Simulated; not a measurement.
## What other settings do to the phonons of CaMg2PN (built on the sites of a database entry of CaMg2N2)

Wanted: the effect of changed and faulty phonon settings on CaMg2PN (built on the sites of a database entry of CaMg2N2).

Calculated with an electronic-structure code; DFT PBEsol, scalar-relativistic, plane waves, norm-conserving pseudopotentials.

The structure was built from a prototype and need not be the compound's stable phase.

### Step 1. Starting point

The structure is trigonal, space group P3m1 (No. 156). Conventional cell: a = 3.894 Å, b = 3.894 Å, c = 6.469 Å, α = 90.00°, β = 90.00°, γ = 120.00°. Nearest to Ca lie 3 N at 2.78 Å and 3 P at 2.82 Å. Mg has 3 N at 2.29 Å and 1 P at 2.71 Å nearest. Mg has 1 N at 2.16 Å and 3 P at 2.45 Å nearest. P has 4 Mg at 2.45 to 2.71 Å and 3 Ca at 2.82 Å nearest. Nearest to N lie 4 Mg at 2.16 to 2.29 Å and 3 Ca at 2.78 Å. Farther neighbours and most contacts between anions are not listed.

### Step 2. Linear response at the zone centre

The cell comes from relaxations at this level that are not shown. The zone centre comes first: it holds the modes that light can see, as far as symmetry allows. The response to a homogeneous field gives the Born charges and the dielectric tensor, and its change with displacement the Raman tensors.

The input, input.yaml:

```yaml
crystal:
  lattice:
    - [3.8940140477, 0.0, 0.0]
    - [-1.9470070238, 3.372315088, 0.0]
    - [0.0, 0.0, 6.4686956691]
  atoms:
    - { symbol: Ca, position: [0.0, 0.0, 0.5211152928] }
    - { symbol: Mg, position: [0.3333333333, 0.6666666667, 0.8400774418] }
    - { symbol: Mg, position: [0.6666666667, 0.3333333333, 0.106775723] }
    - { symbol: P, position: [0.3333333333, 0.6666666667, 0.2587384719] }
    - { symbol: "N", position: [0.6666666667, 0.3333333333, 0.7732930704] }
kpoints:
  mp_grid: { grid: [9, 9, 4] }
hamiltonian:
  xc: pbesol
  pseudopotentials: { kind: nc }
scf:
  occupations: { method: fixed }
output:
  eigenvalues: true
phonons:
  method: dfpt
  dielectric: true
  rigid_motions: translations
  raman: true
```

Command:

```bash
$ dft run input.yaml --threads 8 --pin off --max-ram 14336MiB --backend cpu --events-out ev --progress --plain --runs-dir out
```

Numbers of over 12 decimals in the logs are rounded to 6 here.

The program printed:

```text
Engine: dft, aarch64-unknown-linux-gnu
Pseudopotentials: kind: nc
Pseudopotential: Ca, nc, valence charge 10, recommended cutoff 925.187132 eV (normal), Ca.nc.paw (PseudoDojo's, or run here from an input of PseudoDojo's: the run reads no file of this project's for it)
Pseudopotential: Mg, nc, valence charge 10, recommended cutoff 1142.878222 eV (normal), Mg.nc.paw (PseudoDojo's, or run here from an input of PseudoDojo's: the run reads no file of this project's for it)
Pseudopotential: P, nc, valence charge 5, recommended cutoff 598.650497 eV (normal), P.nc.paw (PseudoDojo's, or run here from an input of PseudoDojo's: the run reads no file of this project's for it)
Pseudopotential: N, nc, valence charge 5, recommended cutoff 1142.878222 eV (normal), N.nc.paw (PseudoDojo's, or run here from an input of PseudoDojo's: the run reads no file of this project's for it)
Functional definition: PBEsol
  exchange = pbesol_x
  correlation = pbesol_c
Crystal: 5 atoms, lattice volume = 84.946 Å³
Basis set: ecut = 1142.878222 eV, 7499 PW (Γ), exchange–correlation on 90×90×144 points (8 copies of the dense FFT grid, shifted against one another)
Bands: 25, of which v1, the nominal top of the filled ones, is band 20 counted from 1 (19 counted from 0)
Symmetry: 6 space group operations
k-points: 95 of 324 (irreducible under 2 space group operations, time reversal used)
Non-local potential: Ca, projectors of the file, l = 0: 2, l = 1: 2, l = 2: 2
Non-local potential: Mg, projectors of the file, l = 0: 2, l = 1: 2
Non-local potential: P, projectors of the file, l = 0: 2, l = 1: 2, l = 2: 2
Non-local potential: N, projectors of the file, l = 0: 2, l = 1: 2
Initial density: superposition of atomic densities (chi_scale 0.1, normalization cell, long waves kept (reshape's long-wave potential 0.09 eV rms))
Initial wavefunctions: pseudopotential atomic-orbital guess
Functional: x = pbesol(κ = 0.804, μ = 0.123457), c = pbesol(β = 0.046)
SCF iter   1: F=—  HF=-4753.883057 eV  |F-HF|=—  |Δ(HF+E_count)|=         —  Δρ=5.22e-2  dr2=5.26e0  ethr=3.10e-3  ⟨swp⟩=8.7  Hψ=12177  notcnv=0  defer=269
preconditioner: auto → Resta (q_TF=auto, 2.406 Å⁻¹)  ε∞=5.4  [insulator: Δε(μ)=1.235 eV  Ē_g=7.713 eV  n_scr=22 (ndim 8)  ℏωp=16.1 eV  f_vac=0.000  ε∞_Penn≈5.4]
SCF iter   2: F=—  HF=-4752.881502 eV  |F-HF|=—  |Δ(HF+E_count)|=    1.00e0  Δρ=2.57e-2  dr2=1.15e0  ethr=3.10e-3  ⟨swp⟩=5.2  Hψ=5326  notcnv=0  defer=274
SCF iter   3: F=—  HF=-4752.631372 eV  |F-HF|=—  |Δ(HF+E_count)|=   2.50e-1  Δρ=1.69e-2  dr2=3.55e-1  ethr=2.88e-3  ⟨swp⟩=3.4  Hψ=3740  notcnv=0  defer=280
SCF iter   4: F=—  HF=-4752.560823 eV  |F-HF|=—  |Δ(HF+E_count)|=   7.05e-2  Δρ=4.60e-3  dr2=2.92e-2  ethr=8.88e-4  ⟨swp⟩=3.7  Hψ=3929  notcnv=0  defer=280
SCF iter   5: F=—  HF=-4752.555988 eV  |F-HF|=—  |Δ(HF+E_count)|=   4.83e-3  Δρ=1.04e-3  dr2=1.36e-3  ethr=7.30e-5  ⟨swp⟩=3.8  Hψ=3766  notcnv=0  defer=284
SCF iter   6: F=—  HF=-4752.555972 eV  |F-HF|=—  |Δ(HF+E_count)|=   1.63e-5  Δρ=3.02e-4  dr2=8.53e-5  ethr=3.39e-6  ⟨swp⟩=3.4  Hψ=3815  notcnv=0  defer=285
SCF iter   7: F=—  HF=-4752.555991 eV  |F-HF|=—  |Δ(HF+E_count)|=   1.89e-5  Δρ=8.09e-5  dr2=6.17e-6  ethr=2.13e-7  ⟨swp⟩=2.0  Hψ=3322  notcnv=0  defer=285
SCF iter   8: F=—  HF=-4752.555991 eV  |F-HF|=—  |Δ(HF+E_count)|=   1.08e-7  Δρ=2.98e-5  dr2=6.84e-7  ethr=1.54e-8  ⟨swp⟩=2.2  Hψ=3373  notcnv=0  defer=285
SCF iter   9: F=—  HF=-4752.555969 eV  |F-HF|=—  |Δ(HF+E_count)|=   2.18e-5  Δρ=5.01e-6  dr2=2.38e-8  ethr=1.71e-9  ⟨swp⟩=2.0  Hψ=3407  notcnv=0  defer=282
SCF iter  10: F=—  HF=-4752.555969 eV  |F-HF|=—  |Δ(HF+E_count)|=   1.27e-9  Δρ=9.65e-7  dr2=6.35e-10  ethr=5.95e-11  ⟨swp⟩=2.0  Hψ=3513  notcnv=0  defer=282
SCF iter  11: F=-4752.555969 eV  HF=-4752.555969 eV  |F-HF|=1.82e-12  |Δ(HF+E_count)|=  1.31e-10  Δρ=1.96e-7  dr2=2.21e-11  ethr=1.00e-12  ⟨swp⟩=21.2  Hψ=23574  notcnv=0
SCF 1 converged in 11 iterations: F = -4752.555969 eV  dr2 = 2.21e-11
NSCF: frozen V_eff on 4 k-points
DFPT response loops at Γ: preconditioner auto → Resta (q_TF=auto, 2.406 Å⁻¹)  ε∞=8.8 (no band partly filled); β = 1.00, the filter's whole step (`scf.mixing.beta` (0.50) is not read by the response loops at its default; to damp them type it under 1.00, their step now; it binds the ground state too); Broyden in place of MSR1
── the response to a field inside a basis, on 12×12×6 k-points: an SCF that follows is theirs, and a resumed run solves both again ──
Bands: 21, of which v1, the nominal top of the filled ones, is band 20 counted from 1 (19 counted from 0)
k-points: 234
Initial density: handed on by an earlier stage of this run
Initial wavefunctions: pseudopotential atomic-orbital guess (no wavefunctions were taken with the density)
Eigensolver: Dense (234 Hₖ)
SCF iter   1: F=—  HF=-4752.543507 eV  |F-HF|=—  |Δ(HF+E_count)|=         —  Δρ=1.50e-4  dr2=3.38e-6  ethr=1.00e-1
preconditioner: auto → Resta (q_TF=auto, 2.406 Å⁻¹)  ε∞=7.2  [insulator: Δε(μ)=0.814 eV  Ē_g=6.484 eV  n_scr=22 (ndim 8)  ℏωp=16.1 eV  f_vac=0.000  ε∞_Penn≈7.2]
SCF iter   2: F=—  HF=-4752.543511 eV  |F-HF|=—  |Δ(HF+E_count)|=   3.25e-6  Δρ=7.50e-5  dr2=6.87e-7  ethr=8.45e-9
SCF iter   3: F=—  HF=-4752.543512 eV  |F-HF|=—  |Δ(HF+E_count)|=   1.33e-6  Δρ=2.24e-5  dr2=2.05e-7  ethr=1.72e-9
SCF iter   4: F=—  HF=-4752.543512 eV  |F-HF|=—  |Δ(HF+E_count)|=   7.19e-8  Δρ=3.37e-6  dr2=9.99e-9  ethr=5.13e-10
SCF iter   5: F=—  HF=-4752.543512 eV  |F-HF|=—  |Δ(HF+E_count)|=  2.56e-10  Δρ=8.94e-7  dr2=5.48e-10  ethr=2.50e-11
SCF iter   6: F=-4752.543512 eV  HF=-4752.543512 eV  |F-HF|=1.82e-12  |Δ(HF+E_count)|=  1.15e-10  Δρ=1.27e-7  dr2=1.14e-11  ethr=1.37e-12
SCF 1 converged in 6 iterations: F = -4752.543512 eV  dr2 = 1.14e-11
DFPT response loops at Γ: preconditioner auto → Resta (q_TF=auto, 2.406 Å⁻¹)  ε∞=8.6 (no band partly filled); β = 1.00, the filter's whole step (`scf.mixing.beta` (0.50) is not read by the response loops at its default; to damp them type it under 1.00, their step now; it binds the ground state too); Broyden in place of MSR1
DFPT response loops at Γ: mixed as the last ones told, above
WARN: field response: ε∞ stands inside a basis, on 12×12×6 points; the force constants stand on the 9×9×4 k-mesh, whose period is 9.04 times the interband length at k = (0.0000, 0.0000, 0.0000), direct gap 0.781 eV, under 14: take them and everything formed from them as unconverged, and compare with a denser kpoints.mp_grid
SCF converged after 11 iterations
Free energy (F): -4752.555969 eV
Harris-Foulkes:  -4752.555969 eV  (|F-HF|=1.82e-12)
Internal energy: -4752.555969 eV  (E = F + TS)
E sigma→0 (E₀):  -4752.555969 eV
Fermi energy:    7.387906 eV
--- Per-component energies (eV) ---
  E_band       = -777.064416
  E_kinetic    = 2467.167249
  E_local      = -4430.051622  (includes V_loc(G=0)·N_el)
  E_nonlocal   = -896.401171
  E_hartree    = 1490.409747
  E_xc         = -762.410827
  E_vxc        = -898.598359  (∫ρ·V_xc dr)
  E_ewald      = -2621.269346
  E_smearing   = -0.000000  (= −TS)
  E_closure    = 0.000000  (closes the sum)
  Σ components = -4752.555969   (vs F -4752.555969, Δ=0.00e0)
--- Band table (eV; the first three rows and the last of 95) ---
  k-point 0: bands = [... 16 lower, 5.8292, 6.8837, 7.3879, 7.3879, 8.1685, 10.6691, 11.1477, 11.1477, ... 1 higher]
  k-point 1: bands = [... 16 lower, 5.8601, 5.9002, 7.3119, 7.3119, 9.0433, 10.7049, 11.0469, 11.0469, ... 1 higher]
  k-point 2: bands = [... 16 lower, 5.8935, 5.8935, 7.2354, 7.2354, 9.6469, 10.7786, 10.9574, 10.9574, ... 1 higher]
  k-point 94: bands = [... 16 lower, 5.0485, 5.6500, 5.8267, 6.0551, 9.7728, 10.5218, 11.1542, 12.0911, ... 1 higher]
--- Phonons (Γ-DFPT): 10 representative perturbations + reference, on 95 of 324 k-points (Σ response iterations 36) ---
  k mesh reduced under 2 symmetry operations, with k and −k counted as one. Each operation leaves every solved perturbation unchanged. A smaller set is not considered because the run solves the response to a homogeneous field
  ASR residual: 9.852e-3 → 0.000e0 eV/Å²; symmetrization residual: 1.336e-5 eV/Å²
  ASR residual per site (eV/Å²): 4.60e-5 9.85e-3 7.94e-3 1.97e-5 1.23e-4
  Γ frequencies (cm⁻¹): 0.00 0.00 0.00 169.34 169.34 219.82 219.82 240.50 285.22 285.22 289.17 353.55 386.65 386.65 419.56
  ε∞ (high-frequency dielectric tensor):
        7.638965     0.000000     0.000000
        0.000000     7.638965     0.000000
        0.000000     0.000000     8.137543
  ε⁰ (static dielectric tensor: ions relaxed, cell fixed):
       18.718977     0.000000     0.000000
        0.000000    18.718977     0.000000
        0.000000     0.000000    18.533120
  ε⁰ − ε∞ (ionic part):
       11.080011     0.000000     0.000000
        0.000000    11.080011     0.000000
        0.000000     0.000000    10.395576
  softest optical mode at Γ: 169.34 cm⁻¹; the repairs (sum rule, projections) moved no ω² at Γ by more than (10.68 cm⁻¹)²
  Born effective charges Z* (e; rows j = field, columns β = displacement):
    site 0:
         2.27764    0.00000    0.00000
         0.00000    2.27764    0.00000
         0.00000    0.00000    2.35106
    site 1:
         1.73279    0.00000    0.00000
         0.00000    1.73279    0.00000
         0.00000    0.00000    2.34126
    site 2:
         1.68114    0.00000    0.00000
         0.00000    1.68114    0.00000
         0.00000    0.00000    1.47309
    site 3:
        -2.74416   -0.00000   -0.00000
        -0.00000   -2.74416   -0.00000
        -0.00000   -0.00000   -2.89283
    site 4:
        -2.94742   -0.00000   -0.00000
        -0.00000   -2.94742   -0.00000
        -0.00000   -0.00000   -3.27258
  Z* charge neutrality: 1.272e-2 e pre-enforcement
  solved inside a basis spanned on kpoints, on 12×12×6 k-points transformed towards the longest dipole: ε∞ is read to err by 3.2e-2, Z* by 2.5e-2 e (field_mesh: kpoints solves on kpoints); Z* is corrected for what the basis lacks
  Raman tensors (in the event stream and the table raman_tensors.tsv): an entry may err by 3.0e0 Å², one of the second-order susceptibility by 1.0e1 pm/V (basis, points and sum rule); their sum over the sites missed zero by 4.753e-4 Å² ahead of its enforcement
  optical modes at Γ without the LO–TO term, one row a degenerate level:
      ω (cm⁻¹)  modes    IR ((D/Å)²/amu)  static Raman (Å⁴/amu)  depolarisation
        169.34      2            12.0273                24.9139           0.750
        219.82      2             0.5488                13.3261           0.750
        240.50      1            18.5963                32.5243           0.349
        285.22      2            27.7445                12.1552           0.750
        289.17      1             0.0643               645.3761           0.048
        353.55      1             1.2128                87.6231           0.137
        386.65      2            16.5531                52.3737           0.750
        419.56      1            14.4445                24.9605           0.728
  optical modes at Γ + LO–TO along q̂ = [1.0000, 0.0000, 0.0000]:
      ω (cm⁻¹)  modes    IR ((D/Å)²/amu)  static Raman (Å⁴/amu)  depolarisation
        169.34      1             6.0136                12.4570           0.750
        192.56      1             0.9737                 2.9266           0.750
        219.82      1             0.2744                 6.6630           0.750
        221.02      1             0.0929                 4.2321           0.750
        240.50      1            18.5963                32.5243           0.349
        285.22      1            13.8722                 6.0776           0.750
        289.17      1             0.0643               645.3761           0.048
        334.95      1             4.3133               105.7416           0.750
        353.55      1             1.2128                87.6231           0.137
        386.65      1             8.2765                26.1869           0.750
        419.56      1            14.4445                24.9605           0.728
        450.76      1            23.0569               122.9100           0.750
  optical modes at Γ + LO–TO along q̂ = [0.0000, 1.0000, 0.0000]:
      ω (cm⁻¹)  modes    IR ((D/Å)²/amu)  static Raman (Å⁴/amu)  depolarisation
        169.34      1             6.0136                12.4570           0.750
        192.56      1             0.9737                 2.9266           0.750
        219.82      1             0.2744                 6.6630           0.750
        221.02      1             0.0929                 4.2321           0.750
        240.50      1            18.5963                32.5243           0.349
        285.22      1            13.8722                 6.0776           0.750
        289.17      1             0.0643               645.3761           0.048
        334.95      1             4.3133               105.7416           0.750
        353.55      1             1.2128                87.6231           0.137
        386.65      1             8.2765                26.1869           0.750
        419.56      1            14.4445                24.9605           0.728
        450.76      1            23.0569               122.9100           0.750
  optical modes at Γ + LO–TO along q̂ = [0.0000, 0.0000, 1.0000]:
      ω (cm⁻¹)  modes    IR ((D/Å)²/amu)  static Raman (Å⁴/amu)  depolarisation
        169.34      2            12.0273                24.9139           0.750
        219.82      2             0.5488                13.3261           0.750
        285.22      2            27.7445                12.1552           0.750
        288.66      1             0.1332               619.7932           0.034
        304.94      1             5.5102                72.3771           0.744
        358.26      1             0.8896                49.8858           0.064
        386.65      2            16.5531                52.3737           0.750
        493.67      1            27.7849               108.4042           0.045
```

The job ended after 12 min (8 threads of Arm Neoverse V2, shared host; peak memory 4.6 GiB; 1.5 h of CPU time).

This step gave:

```
gap on the k-mesh                                       : 0.7806 eV
volume per atom                                         : 16.99 Å³
sum-rule residual before enforcement                    : 0.009852 eV/Å²
miss of the charge sum rule                             : 0.01272 e
estimated error of the dielectric tensor                : 0.03231
estimated error of the Born charges                     : 0.02492 e
point group                                             : 3m
highest optical mode at the zone centre (no LO-TO term) : 419.6 cm⁻¹
lowest optical zone-centre mode                         : 169.3 cm⁻¹
mean high-frequency dielectric constant                 : 7.805
largest Born charge (third of the trace)                : -3.056 e
mean static dielectric constant                         : 18.66
top of the zone-centre spectrum with the field          : 493.7 cm⁻¹
```

Without the LO-TO term. Patterns of degenerate modes are one choice out of their space. Modes at Γ, with each element's share of the kinetic energy:

| mode | frequency (cm⁻¹) | symmetry | Ca % | Mg % | P % | N % |
| --- | --- | --- | --- | --- | --- | --- |
| 1 | 0.0 | acoustic | 30 | 36 | 23 | 10 |
| 2 | 0.0 | acoustic | 30 | 36 | 23 | 10 |
| 3 | 0.0 | acoustic | 30 | 36 | 23 | 10 |
| 4 | 169.3 | E | 61 | 15 | 1 | 23 |
| 5 | 169.3 | E | 61 | 15 | 1 | 23 |
| 6 | 219.8 | E | 6 | 43 | 36 | 15 |
| 7 | 219.8 | E | 6 | 43 | 36 | 15 |
| 8 | 240.5 | A1 | 38 | 16 | 38 | 8 |
| 9 | 285.2 | E | 2 | 46 | 0 | 52 |
| 10 | 285.2 | E | 2 | 46 | 0 | 52 |
| 11 | 289.2 | A1 | 28 | 52 | 10 | 10 |
| 12 | 353.6 | A1 | 0 | 74 | 25 | 2 |
| 13 | 386.6 | E | 1 | 59 | 40 | 0 |
| 14 | 386.6 | E | 1 | 59 | 40 | 0 |
| 15 | 419.6 | A1 | 4 | 22 | 4 | 70 |

Displacements in mode 4 (169.3 cm⁻¹), the largest set to 1:
```
Ca1  0.00  0.97  0.00
Mg2  0.00 -0.51  0.00
Mg3  0.00 -0.36  0.00
P4   0.00 -0.12  0.00
N5   0.00 -1.00  0.00
```

Displacements in mode 15 (419.6 cm⁻¹), the largest set to 1:
```
Ca1  0.00  0.00  0.14
Mg2  0.00  0.00 -0.25
Mg3  0.00  0.00 -0.35
P4   0.00  0.00 -0.17
N5   0.00  0.00  1.00
```

Before it was imposed, the acoustic sum rule was missed by 0.0099 eV/Å² and the charge sum rule by 0.013 e. Small misses are needed for a sound result but don't prove that mesh and cutoff are converged. The lowest optical mode is real, 169 cm⁻¹.

The log warns of the k mesh: “the force constants stand on the 9×9×4 k-mesh, whose period is 9.04 times the interband length at k = (0.0000, 0.0000, 0.0000), direct gap 0.781 eV, under 14: take them and everything formed from them as unconverged”.

(Continued in part 2 of 3.)

[Logs are printed without paths, hosts, clocks, repeated set-up lines and the standing remarks that a program may print on its own settings, such as how far it seeks lower states.]

[Hosts, paths, dates, database ids (printed as entryN), source tags and the programs' standing remarks are cut or masked in the printed files.]
